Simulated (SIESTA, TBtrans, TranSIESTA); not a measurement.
# 2 Pb atoms in a Pt chain: electron transport, part 2 of 4

Aim: how much does the transmission of 2 Pb atoms in a Pt chain hang on the level of theory, and what does each level cost? The current runs along the third cell vector; the first and last atoms are layers of the leads.

SIESTA 5.4.2, TranSIESTA 5.4.2 and TBtrans 5.4.2; PBE, numerical atomic orbitals (DZP), PseudoDojo norm-conserving files converted to PSML; other levels are named step by step (the session's first sound run).

So far. Step 2 (One principal layer of the lead): SIESTA lists orbital radii in bohr. The longest on the lead's atoms, 6.39 bohr, is 3.38 Å, so two such orbitals overlap up to 6.77 Å; the nearest atoms of layers two apart are 12.00 Å apart. The projectors of the pseudopotentials let the Hamiltonian reach a little farther than the overlap. Step 3 (Self-consistent junction, 0 V, case PBE, DZP): The open region is not held to a fixed charge; it ends 0.011 electron over neutrality, which is small.

### Step 4. Transmission at zero bias, case PBE, DZP

This step: PBE, numerical atomic orbitals (DZP), PseudoDojo norm-conserving files converted to PSML; open system by non-equilibrium Green functions (TBtrans 5.4.2).

T(E) comes from the Green function of the saved Hamiltonian with both leads attached, energy by energy.

Contents of TBT.fdf:

```
TS.Voltage 0 eV
%block TBT.k
  1 0 0 0.0
  0 1 0 0.0
  0 0 1 0.0
%endblock TBT.k
%block TBT.Contour.line
  from -2.0125 eV to 2.0125 eV
  delta 0.025 eV
  method mid-rule
%endblock TBT.Contour.line
TBT.T.Bulk true
TBT.DOS.Gf true
TBT.T.Eig 3
TBT.Elecs.Eta 0.0001 eV
TBT.DOS.A true
TBT.Current.Orb true
%include DEV.fdf
```

On the command line:

```console
$ OMP_NUM_THREADS=1 mpirun -n 2 tbtrans TBT.fdf > dzp.tbt0.out
```

Output:

```text
[set-up: chosen lines alone; mixer, timer, moment and ruler lines and repeats of a warning are left out throughout]
                           *  WELCOME TO TBtrans  *
reinit: Reading from file TBT.fdf
reinit: System Label: DEV
tbt: Number of transport k-points = 1
tbt: Electronic temperature (reference)             =  300.0000 K
tbt: No applied bias
tbt:           >> Electrodes <<
tbt: >> Left
tbt:   Chemical shift                               =    0.000000 eV
tbt:   Electronic temperature                       =  300.000000 K
tbt:   Electrode self-energy imaginary Eta          =  0.1000E-03 eV
tbt: >> Right
tbt:   Chemical shift                               =    0.000000 eV
tbt:   Electronic temperature                       =  300.000000 K
tbt:   Electrode self-energy imaginary Eta          =  0.1000E-03 eV
ts:              >> TBtrans contour <<
 Left principal cell is perfect!
 Right principal cell is perfect!
Region (6): [A]-device
  [ 5 -- 10 ]
  [ 1 -- 4 ]
  [ 5 -- 7 ]
  [ 11 -- 14 ]
  [ 8 -- 10 ]
Region (4): [TRI] device region
tbt: [memory] sum of electrode and sparse: 1.170 MB
tbt: Estimated file size of DEV.TBT.nc: 5.292 MB
[...]
Currents (ensure entire Fermi function window):
Left -> Right, V [V] / I [A]:  0.00000     V /  0.00000     A
Left -> Right, V [V] / P [W]:  0.00000     V /  0.00000     W
```

Wall time 4.3 s (2 MPI ranks of Arm Neoverse V2, shared host); peak memory 0.19 GiB.

Numbers from this step:

```
transmission at the Fermi level : 2.442
open channels of the lead       : 3.998
conductance                     : 2.439 G₀
thermopower                     : -5.914 μV/K
```

One spin. Table of transmission by energy, zero at the Fermi level:

energy (eV), transmission and a bar from the least value:
```
   -2.000       0.93 
   -1.900       0.96 #
   -1.800       0.99 #
   -1.700       1.01 ##
   -1.600       1.03 ##
   -1.500       1.03 ##
   -1.400       1.03 ##
   -1.300       1.03 ##
   -1.200       1.04 ##
   -1.100       1.05 ##
   -1.000       1.07 ###
   -0.900       1.11 ###
   -0.800       1.15 ####
   -0.700       1.22 #####
   -0.600       1.32 ######
   -0.500       1.44 ########
   -0.400       1.60 ###########
   -0.300       1.79 #############
   -0.200       2.01 #################
   -0.100       2.23 ####################
    0.000       2.44 #######################
    0.100       2.62 ##########################
    0.200       2.77 ############################
    0.300       2.87 #############################
    0.400       2.90 ##############################
    0.425       2.90 ##############################
    0.500       2.88 ##############################
    0.600       2.74 ############################
    0.700       2.05 #################
    0.800       0.90 
    0.900       0.90 
    1.000       0.90 
    1.100       0.91 
    1.200       0.91 
    1.300       0.91 
    1.400       0.91 
    1.500       0.92 
    1.600       0.92 
    1.700       0.92 
    1.800       0.93 
    1.900       0.93 
    2.000       0.94 #
```

Mulliken DOS an atom, one spin over height of the atomic layer and energy from the Fermi level.

Ten even steps from '_' (0.06 states/eV) to '@' (3.49 states/eV), each cell a mean:
```
____________
____________
____________
____________
____________
____________
____________
::..::::..::
....::::....
::..::::..::
--..::::..--
::........::
==%%....%%==
::%%....%%::
**##....##**
@@++____++@@
%%--____--%%
::::____::::
::::____::::
..::____::..
__..____..__
__..____..__
```
Columns: height of the atomic layer (Å) from 10.8 to 23.8 (not evenly spaced); rows upwards: energy from the Fermi level (eV) from -2 to 2.

One spin. Open channels of the lead against energy, zero at the Fermi level:

energy (eV), open channels of the lead and a bar from the least value:
```
   -2.000       3.00 ############
   -1.800       3.00 ############
   -1.600       4.00 ##################
   -1.400       4.00 ##################
   -1.200       4.00 ##################
   -1.000       5.99 ##############################
   -0.800       5.99 ##############################
   -0.600       5.99 ##############################
   -0.400       5.99 ##############################
   -0.200       4.00 ##################
    0.000       4.00 ##################
    0.200       4.00 ##################
    0.400       3.00 ############
    0.600       3.00 ############
    0.800       1.00 
    1.000       1.00 
    1.200       1.00 
    1.400       1.00 
    1.600       1.00 
    1.800       1.00 
    2.000       1.00
```

One spin; device region. Table of density of states, device by energy, zero at the Fermi level; read off at these points:

```
energy (eV)  density of states, device (states/eV)
      -2.00                                   2.02
      -1.80                                   2.04
      -1.60                                   3.16
      -1.40                                   4.10
      -1.20                                   4.09
      -1.00                                   9.45
      -0.80                                   11.6
      -0.78                                   11.6
      -0.60                                   10.1
      -0.40                                   8.81
      -0.22                                   11.6
      -0.20                                   5.08
       0.00                                   5.08
       0.20                                   5.41
       0.40                                   3.57
       0.60                                   4.58
       0.70                                   5.21
       0.80                                  0.435
       1.00                                  0.413
       1.20                                  0.400
       1.40                                  0.390
       1.60                                  0.384
       1.80                                  0.388
       2.00                                  0.380
```

The eigenchannel transmission by energy, zero at the Fermi level:

```
energy (eV)  channel 1  channel 2  channel 3
     -2.000      0.923    0.00454    0.00454
     -1.900      0.949    0.00600    0.00600
     -1.800      0.973    0.00787    0.00787
     -1.700      0.992     0.0103     0.0103
     -1.600      0.999     0.0133     0.0133
     -1.500      0.994     0.0173     0.0173
     -1.400      0.986     0.0225     0.0225
     -1.300      0.976     0.0292     0.0292
     -1.200      0.965     0.0382     0.0382
     -1.100      0.953     0.0501     0.0501
     -1.000      0.941     0.0660     0.0660
     -0.900      0.931     0.0872     0.0872
     -0.800      0.922      0.116      0.116
     -0.700      0.915      0.154      0.154
     -0.600      0.910      0.204      0.204
     -0.500      0.906      0.268      0.268
     -0.400      0.904      0.349      0.349
     -0.300      0.904      0.445      0.445
     -0.200      0.904      0.552      0.552
     -0.100      0.905      0.663      0.663
      0.000      0.906      0.768      0.768
      0.100      0.909      0.858      0.858
      0.200      0.927      0.927      0.912
      0.300      0.975      0.975      0.918
      0.400      0.998      0.998      0.904
      0.500      0.991      0.991      0.899
      0.600      0.919      0.919      0.899
      0.700      0.900      0.575      0.575
      0.800      0.901     5.0e-8     5.0e-8
      0.900      0.903     4.5e-9     4.5e-9
      1.000      0.905     1.2e-9     1.2e-9
      1.100      0.907    5.2e-10    5.2e-10
      1.200      0.909    2.9e-10    2.9e-10
      1.300      0.912    2.0e-10    2.0e-10
      1.400      0.915    1.7e-10    1.7e-10
      1.500      0.918    1.7e-10    1.7e-10
      1.600      0.921    2.3e-10    2.3e-10
      1.700      0.925    4.8e-10    4.8e-10
      1.800      0.929     5.6e-9     5.6e-9
      1.900      0.933     1.1e-9     1.1e-9
      2.000      0.938    1.5e-10    1.5e-10
```

The conductance is 2.44 G0. The largest eigenchannels at the Fermi level pass 0.91, 0.77 and 0.77. By hand: With G0 = 2e²/h = 77.48 µS, G = 2.44 × 77.48 µS = 189 µS, a resistance of 5.29 kΩ. Mott's formula S = −(π²k²T/3e) d ln T/dE has the factor 7.33 µV/K × eV at 300 K; T(−0.05 eV) = 2.339 and T(+0.05 eV) = 2.538 give a slope of 0.814 per eV and S ≈ -5.97 µV/K, against -5.91 from the full integral. The shot noise follows from the channels: F = ΣT(1 − T)/ΣT = 0.442 / 2.44 = 0.18.

### Step 5. Self-consistent junction, 0 V, case basis TZP

This step: PBE, numerical atomic orbitals (TZP), PseudoDojo norm-conserving files converted to PSML; open system by non-equilibrium Green functions (TranSIESTA 5.4.2).

Changed here: basis TZP. A smaller basis is cheaper as a rule and a larger one more complete; the conductance shows what that is worth. The electrode was run again at this level first.

Contents of DEV.fdf:

```
SystemLabel DEV
NumberOfAtoms 14
NumberOfSpecies 2
%block ChemicalSpeciesLabel
  1 78 Pt
  2 82 Pb
%endblock ChemicalSpeciesLabel
LatticeConstant 1.0 Ang
%block LatticeVectors
  9.000000 0.000000 0.000000
  0.000000 9.000000 0.000000
  0.000000 0.000000 34.591000
%endblock LatticeVectors
AtomicCoordinatesFormat Ang
%block AtomicCoordinatesAndAtomicSpecies
  4.500000 4.500000 1.200000 1
  4.500000 4.500000 3.600000 1
  4.500000 4.500000 6.000000 1
  4.500000 4.500000 8.400000 1
  4.500000 4.500000 10.800000 1
  4.500000 4.500000 13.200000 1
  4.500000 4.500000 15.845500 2
  4.500000 4.500000 18.745500 2
  4.500000 4.500000 21.391000 1
  4.500000 4.500000 23.791000 1
  4.500000 4.500000 26.191000 1
  4.500000 4.500000 28.591000 1
  4.500000 4.500000 30.991000 1
  4.500000 4.500000 33.391000 1
%endblock AtomicCoordinatesAndAtomicSpecies
XC.Functional GGA
XC.Authors PBE
PAO.BasisSize TZP
PAO.EnergyShift 0.01 Ry
PAO.SplitNorm 0.15
Mesh.Cutoff 300 Ry
ElectronicTemperature 300 K
Spin non-polarized
MaxSCFIterations 200
SCF.MustConverge true
SCF.DM.Tolerance 0.002
SCF.H.Tolerance 0.03 eV
TS.SCF.DM.Tolerance 0.0001
TS.SCF.H.Tolerance 2.205e-04 Ry
SCF.Mixer.Method Pulay
SCF.Mixer.Weight 0.1
SCF.Mixer.History 10
WriteMullikenPop 1
%block kgrid.MonkhorstPack
  1 0 0 0.0
  0 1 0 0.0
  0 0 5 0.0
%endblock kgrid.MonkhorstPack
%block TS.Elecs
  Left
  Right
%endblock TS.Elecs
%block TS.Elec.Left
  HS ELEC.TSHS
  chemical-potential Left
  semi-inf-direction -A3
  electrode-position 1
  bulk true
  Eta 0.0001 eV
  Out-of-core true
  tbt.Out-of-core false
%endblock TS.Elec.Left
%block TS.Elec.Right
  HS ELEC.TSHS
  chemical-potential Right
  semi-inf-direction +A3
  electrode-position end -1
  bulk true
  Eta 0.0001 eV
  Out-of-core true
  tbt.Out-of-core false
%endblock TS.Elec.Right
%block TS.ChemPots
  Left
  Right
%endblock TS.ChemPots
%block TS.ChemPot.Left
  mu V/2
  contour.eq
    begin
      C-Left
      T-Left
    end
%endblock TS.ChemPot.Left
%block TS.Contour.C-Left
  part circle
  from -120.0 eV + V/2 to -10 kT + V/2
  points 40
  method g-legendre
%endblock TS.Contour.C-Left
%block TS.Contour.T-Left
  part tail
  from prev to inf
  points 10
  method g-fermi
%endblock TS.Contour.T-Left
%block TS.ChemPot.Right
  mu -V/2
  contour.eq
    begin
      C-Right
      T-Right
    end
%endblock TS.ChemPot.Right
%block TS.Contour.C-Right
  part circle
  from -120.0 eV - V/2 to -10 kT - V/2
  points 40
  method g-legendre
%endblock TS.Contour.C-Right
%block TS.Contour.T-Right
  part tail
  from prev to inf
  points 10
  method g-fermi
%endblock TS.Contour.T-Right
TS.Elecs.Neglect.Principal true
TS.Contours.Eq.Pole 2.5 eV
%block TS.Contours.nEq
  neq
%endblock TS.Contours.nEq
%block TS.Contour.nEq.neq
  part line
  from -|V|/2 - 5 kT to |V|/2 + 5 kT
  delta 0.02 eV
  method mid-rule
%endblock TS.Contour.nEq.neq
SaveElectrostaticPotential true
DM.UseSaveDM true
SolutionMethod transiesta
TS.Voltage 0 eV
TS.SCF.dQ.Converge false
TS.Contours.nEq.Eta 0.005 eV
```

On the command line:

```console
$ OMP_NUM_THREADS=1 mpirun -n 2 siesta DEV.fdf > tzp.scf0.out
```

Output:

```text
[...]
initatomlists: Number of atoms, orbitals, and projectors:     14   344   420
siesta: k-grid: Number of k-points = 3
ts: Voltage                                         =    0.0000 Volts
Attempting to read DM, EDM from TSDE file... Failed...
Attempting to read DM from file... Failed...
InitMesh: MESH = 96 x 96 x 384 = 3538944
[...]
iscf     Eharris(eV)        E_KS(eV)     FreeEng(eV)     dDmax    Ef(eV) dHmax(eV)
[...]
ts-scf:    8   -56277.374961   -56277.404644   -56277.404644  0.001767 -5.166919  0.006226
[...]
ts-q:    99.227    71.299     0.733    71.300     0.733  0.881E-02
ts-scf:   11   -56277.408833   -56277.408095   -56277.408095  0.000060 -5.166919  0.000814
[...]
SCF Convergence by DM+H criterion
max |DM_out - DM_in|         :     0.0000599010
max |H_out - H_in|      (eV) :     0.0008135991
     Q(TS) - Q(dev)          :     0.0088058779
SCF cycle converged after 11 iterations
Total charge                  [Q]  :    244.00881
Excess charge                [dQ]  :  8.80588E-03
siesta:         Total =  -46413.344954
siesta:         Fermi =      -5.166919
dhscf: Vacuum level (max, mean) =    0.142915   -0.136025 eV
Job completed
```

The job ended after 56 s (2 MPI ranks; peak memory 0.94 GiB).

The open region is not held to a fixed charge; it ends 0.0088 electron over neutrality, which is small. The largest force on an atom between the electrode layers and over 3 Å from them is 1.3 eV/Å, so this geometry lies well off its minimum at this level.

### Step 6. T(E) at 0 V, case basis TZP

This step: PBE, numerical atomic orbitals (TZP), PseudoDojo norm-conserving files converted to PSML; open system by non-equilibrium Green functions (TBtrans 5.4.2).

TBT.fdf is that of step 4.

On the command line:

```console
$ OMP_NUM_THREADS=1 mpirun -n 2 tbtrans TBT.fdf > tzp.tbt0.out
```

Output:

```text
[set-up: chosen lines alone; mixer, timer, moment and ruler lines and repeats of a warning are left out throughout]
                           *  WELCOME TO TBtrans  *
reinit: Reading from file TBT.fdf
reinit: System Label: DEV
tbt: Number of transport k-points = 1
tbt: Electronic temperature (reference)             =  300.0000 K
tbt: No applied bias
tbt:           >> Electrodes <<
tbt: >> Left
tbt:   Chemical shift                               =    0.000000 eV
tbt:   Electronic temperature                       =  300.000000 K
[...]
tbt:   Chemical shift                               =    0.000000 eV
tbt:   Electronic temperature                       =  300.000000 K
tbt:   Electrode self-energy imaginary Eta          =  0.1000E-03 eV
ts:              >> TBtrans contour <<
 Left principal cell is perfect!
 Right principal cell is perfect!
Region (6): [A]-device
  [ 5 -- 10 ]
  [ 1 -- 4 ]
  [ 5 -- 7 ]
  [ 11 -- 14 ]
  [ 8 -- 10 ]
Region (4): [TRI] device region
tbt: [memory] sum of electrode and sparse: 1.990 MB
tbt: Estimated file size of DEV.TBT.nc: 8.585 MB
[...]
Currents (ensure entire Fermi function window):
Left -> Right, V [V] / I [A]:  0.00000     V /  0.00000     A
Left -> Right, V [V] / P [W]:  0.00000     V /  0.00000     W
```

The job ended after 8.4 s (2 MPI ranks; peak memory 0.19 GiB).

One spin. The transmission by energy, zero at the Fermi level:

```
energy (eV)  transmission
     -2.000         0.929
     -1.900         0.958
     -1.800         0.986
     -1.700          1.01
     -1.600          1.03
     -1.500          1.03
     -1.400          1.03
     -1.300          1.04
     -1.200          1.04
     -1.100          1.05
     -1.000          1.08
     -0.900          1.11
     -0.800          1.16
     -0.700          1.23
     -0.600          1.32
     -0.500          1.45
     -0.400          1.61
     -0.300          1.80
     -0.200          2.02
     -0.100          2.24
      0.000          2.45
      0.100          2.63
      0.200          2.77
      0.300          2.87
      0.400          2.91
      0.425          2.91
      0.500          2.89
      0.600          2.75
      0.700          2.11
      0.800         0.910
      0.900         0.912
      1.000         0.913
      1.100         0.915
      1.200         0.918
      1.300         0.920
      1.400         0.922
      1.500         0.925
      1.600         0.928
      1.700         0.932
      1.800         0.935
      1.900         0.939
      2.000         0.943
```

The conductance is 2.45 G0, within 0.5 % of that of the case PBE, DZP. The largest eigenchannels at the Fermi level pass 0.91, 0.77 and 0.77. By hand: Mott's formula S = −(π²k²T/3e) d ln T/dE has the factor 7.33 µV/K × eV at 300 K; T(−0.05 eV) = 2.348 and T(+0.05 eV) = 2.545 give a slope of 0.809 per eV and S ≈ -5.93 µV/K, against -5.88 from the full integral.

### Step 7. Self-consistent junction, 0 V, case basis SZ

This step: PBE, numerical atomic orbitals (SZ), PseudoDojo norm-conserving files converted to PSML; open system by non-equilibrium Green functions (TranSIESTA 5.4.2).

Changed here: basis SZ. A smaller basis is cheaper as a rule and a larger one more complete; the conductance shows what that is worth. The electrode was run again at this level first.

DEV.fdf, as its differences from that of step 5:

```diff
@@ -32,3 +32,3 @@
 XC.Authors PBE
-PAO.BasisSize TZP
+PAO.BasisSize SZ
 PAO.EnergyShift 0.01 Ry
```

On the command line:

```console
$ OMP_NUM_THREADS=1 mpirun -n 2 siesta DEV.fdf > sz.scf0.out
```

Output:

```text
[...]
initatomlists: Number of atoms, orbitals, and projectors:     14   138   420
siesta: k-grid: Number of k-points = 3
ts: Voltage                                         =    0.0000 Volts
Attempting to read DM, EDM from TSDE file... Failed...
Attempting to read DM from file... Failed...
InitMesh: MESH = 96 x 96 x 384 = 3538944
[...]
iscf     Eharris(eV)        E_KS(eV)     FreeEng(eV)     dDmax    Ef(eV) dHmax(eV)
[...]
ts-scf:    9   -56491.081092   -56491.074872   -56491.074872  0.000420 -2.782907  0.011735
[...]
ts-q:    99.724    71.662     0.313    71.662     0.313 -0.588E-03
ts-scf:   12   -56491.070747   -56491.071242   -56491.071242  0.000034 -2.782907  0.000613
[...]
SCF Convergence by DM+H criterion
max |DM_out - DM_in|         :     0.0000343846
max |H_out - H_in|      (eV) :     0.0006134090
     Q(TS) - Q(dev)          :    -0.0005882640
SCF cycle converged after 12 iterations
Total charge                  [Q]  :    243.99941
Excess charge                [dQ]  : -5.88264E-04
siesta:         Total =  -46386.762350
siesta:         Fermi =      -2.782907
dhscf: Vacuum level (max, mean) =    0.438046    0.221907 eV
Job completed
```

Elapsed: 34 s, on 2 MPI ranks; peak memory 0.8 GiB.

The open region is not held to a fixed charge; it ends 5.9e-4 electron under neutrality, which is small. The largest force on an atom between the electrode layers and over 3 Å from them is 1.1 eV/Å, so this geometry lies well off its minimum at this level.

(Part 2 of 4 ends here.)

[Logs are printed without paths, hosts, clocks, repeated set-up lines and the standing remarks that a program may print on its own settings, such as how far it seeks lower states.]

[Hosts, paths, dates, database ids (printed as entryN), source tags and the programs' standing remarks are cut or masked in the printed files.]

[The hand estimate by Mott's formula is printed only where it lies within 25 % of the full integral.]
